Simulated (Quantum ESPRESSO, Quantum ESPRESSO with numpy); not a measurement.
# AlGaN2 ([0001] superlattice of 3 + 3 bilayers, cell built by hand): band edges, effective masses and transport, part 7 of 7

Aim: where do the bands of AlGaN2 ([0001] superlattice of 3 + 3 bilayers, cell built by hand) have their extrema, how heavy are electrons and holes, and what Seebeck coefficient follows?

Quantum ESPRESSO 7.5; DFT PBEsol, scalar-relativistic, plane waves, GBRV ultrasoft pseudopotentials.

So far. Step 6 (Bands along a path): The path shows a direct gap of 2.57 eV (valence top at Γ, conduction bottom at Γ). Step 7 (Curvature at the band edges): The refined gap is 2.567 eV, within a few meV of the value on the ground-state mesh.

The structure was built from a prototype and need not be the compound's stable phase.

**8. Transport from the interpolated bands**

The bands are interpolated by star functions and summed on a fine mesh. With rigid bands and one relaxation time τ, the Seebeck coefficient is free of τ and the conductivities scale with it.

This step: DFT PBEsol, scalar-relativistic, plane waves, GBRV ultrasoft pseudopotentials (Quantum ESPRESSO with numpy post-processing).

Numbers from this step:

| Quantity | Value |
| --- | --- |
| hole density-of-states mass at 300 K | 3.17 m_e, all valleys |
| electron density-of-states mass at 300 K | 0.259 m_e, all valleys; rough where light |
| gap used | 2.567 eV |

Rigid bands, constant relaxation time; rows that the mesh does not resolve are left out; y agrees with x. Transport, by row, the first 40 of 46 rows:

| T (K) | doping (cm^-3, + holes) | mu - E_VBM (eV) | S x (uV/K) | S z (uV/K) | sigma/tau x (1/(Ω m s)) | sigma/tau z (1/(Ω m s)) | kappa_e/tau x (W/(m K s)) | kappa_e/tau z (W/(m K s)) | S² sigma/tau x (W/(m K² s)) | S² sigma/tau z (W/(m K² s)) | R_H, B along z (cm³/C) | Lorenz number (1e-8 V²/K²) | conductivity mass (m_e) | minority/majority carriers | mean S with tau ~ 1/DOS (uV/K) |
| --- | --- | --- | --- | --- | --- | --- | --- | --- | --- | --- | --- | --- | --- | --- | --- |
| 300 | -1.00e21 | 3.599 | -8.1 | -50.3 | 4.93e19 | 3.41e18 | 3.69e14 | 3.12e13 | 3.24e9 | 8.62e9 | -0.00629 | 2.51 | 0.828 | 4.90e-62 | 5.6 |
| 300 | -3.00e20 | 3.055 | -18.2 | 9.4 | 2.28e19 | 5.56e18 | 1.63e14 | 4.06e13 | 7.57e9 | 4.89e8 | -0.0208 | 2.38 | 0.495 | 2.30e-52 | -9.7 |
| 300 | -1.00e20 | 2.83 | -43.2 | -19 | 9.12e18 | 6.00e18 | 6.53e13 | 3.80e13 | 1.70e10 | 2.17e9 | -0.0624 | 2.32 | 0.349 | 4.00e-48 | -11.8 |
| 300 | -3.00e19 | 2.692 | -80.9 | -74.7 | 3.05e18 | 2.52e18 | 2.05e13 | 1.59e13 | 1.99e10 | 1.40e10 | -0.209 | 2.2 | 0.295 | 2.90e-45 | -52.2 |
| 300 | -3.00e18 | 2.572 | -229.7 | -228.6 | 3.30e17 | 2.80e17 | 1.89e12 | 1.55e12 | 1.74e10 | 1.46e10 | -2.08 | 1.89 | 0.27 | 2.90e-42 | -189.4 |
| 300 | -1.00e18 | 2.538 | -319.5 | -318.7 | 1.11e17 | 9.42e16 | 6.20e11 | 5.09e11 | 1.13e10 | 9.57e9 | -6.22 | 1.85 | 0.267 | 3.20e-41 | -276.7 |
| 300 | -1.00e17 | 2.477 | -515.6 | -515 | 1.12e16 | 9.46e15 | 6.15e10 | 5.05e10 | 2.96e9 | 2.51e9 | -62.1 | 1.82 | 0.266 | 3.50e-39 | -471.6 |
| 300 | 1.00e17 | 0.1876 | 794.7 | 829.7 | 2.73e15 | 3.73e13 | 1.16e10 | 2.14e8 | 1.72e9 | 25700000 | 123 | 1.42 | 1.54 | 3.60e-39 | 791 |
| 300 | 1.00e18 | 0.128 | 596.3 | 631.3 | 2.73e16 | 3.73e14 | 1.16e11 | 2.15e9 | 9.71e9 | 1.49e8 | 12.3 | 1.42 | 1.54 | 3.50e-41 | 592.6 |
| 300 | 3.00e18 | 0.0994 | 501.6 | 536.7 | 8.19e16 | 1.12e15 | 3.48e11 | 6.45e9 | 2.06e10 | 3.23e8 | 4.11 | 1.42 | 1.54 | 3.90e-42 | 497.8 |
| 300 | 1.00e19 | 0.0676 | 397.8 | 433.1 | 2.73e17 | 3.76e15 | 1.17e12 | 2.16e10 | 4.32e10 | 7.05e8 | 1.23 | 1.43 | 1.54 | 3.40e-43 | 393.9 |
| 300 | 3.00e19 | 0.0373 | 302.9 | 338.8 | 8.20e17 | 1.14e16 | 3.57e12 | 6.60e10 | 7.52e10 | 1.31e9 | 0.408 | 1.46 | 1.54 | 3.50e-44 | 298.9 |
| 300 | 1.00e20 | -8.00e-4 | 198.8 | 235.5 | 2.73e18 | 4.03e16 | 1.27e13 | 2.36e11 | 1.08e11 | 2.23e9 | 0.12 | 1.55 | 1.54 | 2.40e-45 | 193.9 |
| 300 | 3.00e20 | -0.052 | 107.1 | 138.9 | 8.07e18 | 1.43e17 | 4.37e13 | 9.05e11 | 9.26e10 | 2.75e9 | 0.0373 | 1.81 | 1.56 | 1.10e-46 | 99 |
| 300 | 1.00e21 | -0.1778 | 36.9 | 126.1 | 2.39e19 | 6.43e17 | 1.64e14 | 8.66e12 | 3.25e10 | 1.02e10 | 0.00814 | 2.32 | 1.75 | 2.60e-49 | 24.2 |
| 600 | -1.00e21 | 3.593 | -15.4 | -80 | 4.96e19 | 4.23e18 | 7.33e14 | 9.01e13 | 1.18e10 | 2.71e10 | -0.00628 | 2.51 | 0.818 | 1.90e-31 | 5.7 |
| 600 | -3.00e20 | 3.052 | -37.6 | 14.8 | 2.25e19 | 5.55e18 | 3.06e14 | 7.54e13 | 3.18e10 | 1.22e9 | -0.0209 | 2.27 | 0.502 | 2.20e-26 | -18.7 |
| 600 | -1.00e20 | 2.818 | -82.3 | -39.2 | 8.92e18 | 5.28e18 | 1.17e14 | 5.29e13 | 6.04e10 | 8.14e9 | -0.0627 | 2.07 | 0.366 | 6.10e-24 | -35.8 |
| 600 | -3.00e19 | 2.671 | -145.9 | -123.8 | 2.94e18 | 2.24e18 | 3.65e13 | 2.11e13 | 6.25e10 | 3.44e10 | -0.209 | 1.93 | 0.313 | 3.50e-22 | -97.1 |
| 600 | -1.00e19 | 2.584 | -224.1 | -208.3 | 1.02e18 | 8.13e17 | 1.20e13 | 7.42e12 | 5.10e10 | 3.53e10 | -0.628 | 1.84 | 0.297 | 5.70e-21 | -174.3 |
| 600 | -3.00e18 | 2.51 | -321.3 | -307.6 | 3.09e17 | 2.51e17 | 3.54e12 | 2.25e12 | 3.19e10 | 2.37e10 | -2.09 | 1.79 | 0.292 | 7.90e-20 | -270.5 |
| 600 | -1.00e18 | 2.45 | -414 | -401 | 1.04e17 | 8.43e16 | 1.18e12 | 7.52e11 | 1.78e10 | 1.36e10 | -6.28 | 1.77 | 0.29 | 7.60e-19 | -362.8 |
| 600 | -1.00e17 | 2.329 | -611.5 | -598.8 | 1.04e16 | 8.46e15 | 1.17e11 | 7.53e10 | 3.88e9 | 3.03e9 | -62.8 | 1.77 | 0.289 | 7.80e-17 | -560.1 |
| 600 | 1.00e17 | 0.4113 | 852.7 | 956.5 | 2.62e15 | 5.74e13 | 2.28e10 | 1.32e9 | 1.90e9 | 52500000 | 110 | 1.48 | 1.6 | 7.80e-17 | 838.8 |
| 600 | 1.00e18 | 0.2922 | 654.2 | 758.1 | 2.62e16 | 5.74e14 | 2.28e11 | 1.32e10 | 1.12e10 | 3.30e8 | 11 | 1.48 | 1.6 | 7.80e-19 | 640.4 |
| 600 | 3.00e18 | 0.2352 | 559.6 | 663.5 | 7.85e16 | 1.72e15 | 6.86e11 | 3.98e10 | 2.46e10 | 7.59e8 | 3.65 | 1.48 | 1.6 | 8.60e-20 | 545.7 |
| 600 | 1.00e19 | 0.1723 | 455.8 | 560 | 2.62e17 | 5.77e15 | 2.29e12 | 1.33e11 | 5.44e10 | 1.81e9 | 1.09 | 1.49 | 1.6 | 7.70e-21 | 441.8 |
| 600 | 3.00e19 | 0.1137 | 361.1 | 466.2 | 7.84e17 | 1.75e16 | 6.94e12 | 4.06e11 | 1.02e11 | 3.81e9 | 0.363 | 1.5 | 1.6 | 8.20e-22 | 346.9 |
| 600 | 1.00e20 | 0.0449 | 257.6 | 365.7 | 2.60e18 | 6.11e16 | 2.38e13 | 1.43e12 | 1.72e11 | 8.16e9 | 0.107 | 1.56 | 1.61 | 6.50e-23 | 242.4 |
| 600 | 3.00e20 | -0.0315 | 164.7 | 282.4 | 7.63e18 | 2.09e17 | 7.73e13 | 4.94e12 | 2.07e11 | 1.67e10 | 0.0337 | 1.72 | 1.64 | 5.00e-24 | 146.6 |
| 600 | 1.00e21 | -0.1684 | 79.9 | 216.6 | 2.30e19 | 1.29e18 | 3.02e14 | 2.12e13 | 1.47e11 | 6.06e10 | 0.00797 | 2.21 | 1.79 | 1.10e-25 | 49.4 |
| 900 | -3.00e20 | 3.046 | -55.7 | 12.5 | 2.20e19 | 5.43e18 | 4.22e14 | 9.66e13 | 6.85e10 | 8.53e8 | -0.0211 | 2.11 | 0.512 | 1.30e-17 | -27.5 |
| 900 | -1.00e20 | 2.8 | -114.3 | -58.9 | 8.63e18 | 4.57e18 | 1.55e14 | 5.51e13 | 1.13e11 | 1.58e10 | -0.0631 | 1.86 | 0.387 | 9.30e-16 | -61.8 |
| 900 | -3.00e19 | 2.636 | -193.3 | -154.4 | 2.80e18 | 1.90e18 | 4.85e13 | 2.06e13 | 1.05e11 | 4.53e10 | -0.21 | 1.74 | 0.338 | 2.60e-14 | -135.4 |
| 900 | -1.00e19 | 2.528 | -278.4 | -245.2 | 9.61e17 | 6.92e17 | 1.62e13 | 7.28e12 | 7.45e10 | 4.16e10 | -0.632 | 1.69 | 0.324 | 3.10e-13 | -219.9 |
| 900 | -3.00e18 | 2.426 | -378.4 | -347.4 | 2.91e17 | 2.14e17 | 4.86e12 | 2.23e12 | 4.17e10 | 2.58e10 | -2.1 | 1.67 | 0.318 | 3.90e-12 | -319.6 |
| 900 | -1.00e18 | 2.338 | -472 | -441.6 | 9.75e16 | 7.18e16 | 1.62e12 | 7.47e11 | 2.17e10 | 1.40e10 | -6.31 | 1.66 | 0.317 | 3.60e-11 | -413.1 |
| 900 | -1.00e17 | 2.158 | -670 | -639.8 | 9.76e15 | 7.21e15 | 1.62e11 | 7.49e10 | 4.38e9 | 2.95e9 | -63.1 | 1.66 | 0.316 | 3.70e-9 | -611 |
| 900 | 1.00e17 | 0.6517 | 895 | 1044 | 2.46e15 | 1.00e14 | 3.62e10 | 2.84e9 | 1.97e9 | 1.10e8 | 99.4 | 1.66 | 1.68 | 3.70e-9 | 867.8 |
| 900 | 1.00e18 | 0.473 | 696.5 | 845.8 | 2.46e16 | 1.00e15 | 3.62e11 | 2.84e10 | 1.20e10 | 7.19e8 | 9.94 | 1.66 | 1.68 | 3.70e-11 | 669.4 |

Mean of the diagonal. The Seebeck coefficient by p-type doping:

| p-type doping (cm^-3) | 300 K (μV/K) | 600 K (μV/K) | 900 K (μV/K) |
| --- | --- | --- | --- |
| 1.0e17 | 806 | 887 | 945 |
| 1.0e18 | 608 | 689 | 746 |
| 3.0e18 | 513 | 594 | 652 |
| 1.0e19 | 410 | 490 | 548 |
| 3.0e19 | 315 | 396 | 453 |
| 1.0e20 | 211 | 294 | 350 |
| 3.0e20 | 118 | 204 | 258 |
| 1.0e21 | 66.6 | 126 | 163 |

The density of states by energy, zero at the valence-band maximum; read off at these points:

| energy (eV) | density of states (states/eV/cell) |
| --- | --- |
| -1.4 | 13.7 |
| -1.2 | 8.95 |
| -1.0 | 6.21 |
| -0.8 | 3.84 |
| -0.6 | 2.62 |
| -0.4 | 1.97 |
| -0.2 | 0.936 |
| 0.0 | 0.377 |
| 0.2 | 0 |
| 0.4 | 0 |
| 0.6 | 0 |
| 0.8 | 0 |
| 1.0 | 0 |
| 1.2 | 0 |
| 1.4 | 0 |
| 1.6 | 0 |
| 1.8 | 0 |
| 2.0 | 0 |
| 2.2 | 0 |
| 2.4 | 0 |
| 2.6 | 0.019 |
| 2.8 | 0.0660 |
| 3.0 | 0.144 |
| 3.2 | 0.177 |
| 3.4 | 0.166 |
| 3.6 | 0.2 |
| 3.8 | 0.349 |
| 4.0 | 0.405 |

Settings: bands on 18×18×4 points, 787 star functions (5 a point), sums on 105×105×20; no shift of the gap.

The thermal density-of-states mass of electrons, 0.26 mₑ, agrees with 0.25 mₑ from the curvature and the valley count.

**9. Outcome**

| Item | Value |
| --- | --- |
| gap | 2.567 eV, direct |
| valence-band maximum | Γ |
| conduction-band minimum | Γ |
| electron masses (mₑ) | 0.241, 0.241, 0.267 |
| hole masses along [100], from the top branch down (mₑ) | 1.79, 0.249 |
| hole masses along [001], from the top branch down (mₑ) | 53.3, 53.3 |
| Seebeck coefficient at 300 K, p-type 1e19 cm⁻³ (x, y, z) | 398, 398, 433 µV/K |

In words: AlGaN2 ([0001] superlattice of 3 + 3 bilayers, cell built by hand) has a direct gap of 2.57 eV at this level, from Γ to Γ, with conductivity masses of 0.25 mₑ (from the curvature) for electrons and 1.5 mₑ (thermal average) for holes. The conduction valley is nearly isotropic. The valence top is 2-fold degenerate, so holes have several branches whose masses depend on direction. At 1e20 cm⁻³ and 300 K the power factor over τ is larger for holes, by a factor of 6.0; equal relaxation times are assumed, which favours heavy bands. Between 1e17 and 1e18 cm⁻³ the Seebeck coefficient of holes falls by 198 µV/K, the (k/e) ln 10 = 198 µV/K a decade of a non-degenerate gas. At 300 K and 1e18 cm⁻³ the holes give a Lorenz number of 1.42e-8 V²/K², against 1.86e-8 for one parabolic band: bands that are flat along one direction or narrow against kT pull it down (1.49e-8 in two dimensions). Semilocal functionals usually give gaps that are too small, and light masses that are too light along with them. Spin–orbit coupling is left out, which can shift and split bands of the heavier elements. The cell was built by hand with ideal stacking and relaxed free-standing, without a substrate.

Wall times in the study that this comes from, which may hold more runs than are used here (Quantum ESPRESSO's pw.x, PBEsol, AlGaN2, 12 atoms, cutoff 45 Ry), all on 4 MPI ranks of Arm Neoverse N1, shared host:

| run | k-mesh | dense mesh | runs | wall time |
| --- | --- | --- | --- | --- |
| SCF | 6×6×2 | – | 1 | 2.1 min |
| cell relaxation | 9×9×2 | – | 1 | 18 min |
| SCF | 9×9×2 | – | 1 | 3.1 min |
| states at fixed density | 18×18×4 | 18×18×4 | 1 | 5.2 min |
| bands at fixed density | – | – | 2 | 2.8 to 3.5 min each |

Each time is that of one step. Some steps read the files of earlier runs, which need not all be listed here.

[Hosts, paths, dates, database ids (printed as entryN), source tags and the programs' standing remarks are cut or masked in the printed files.]
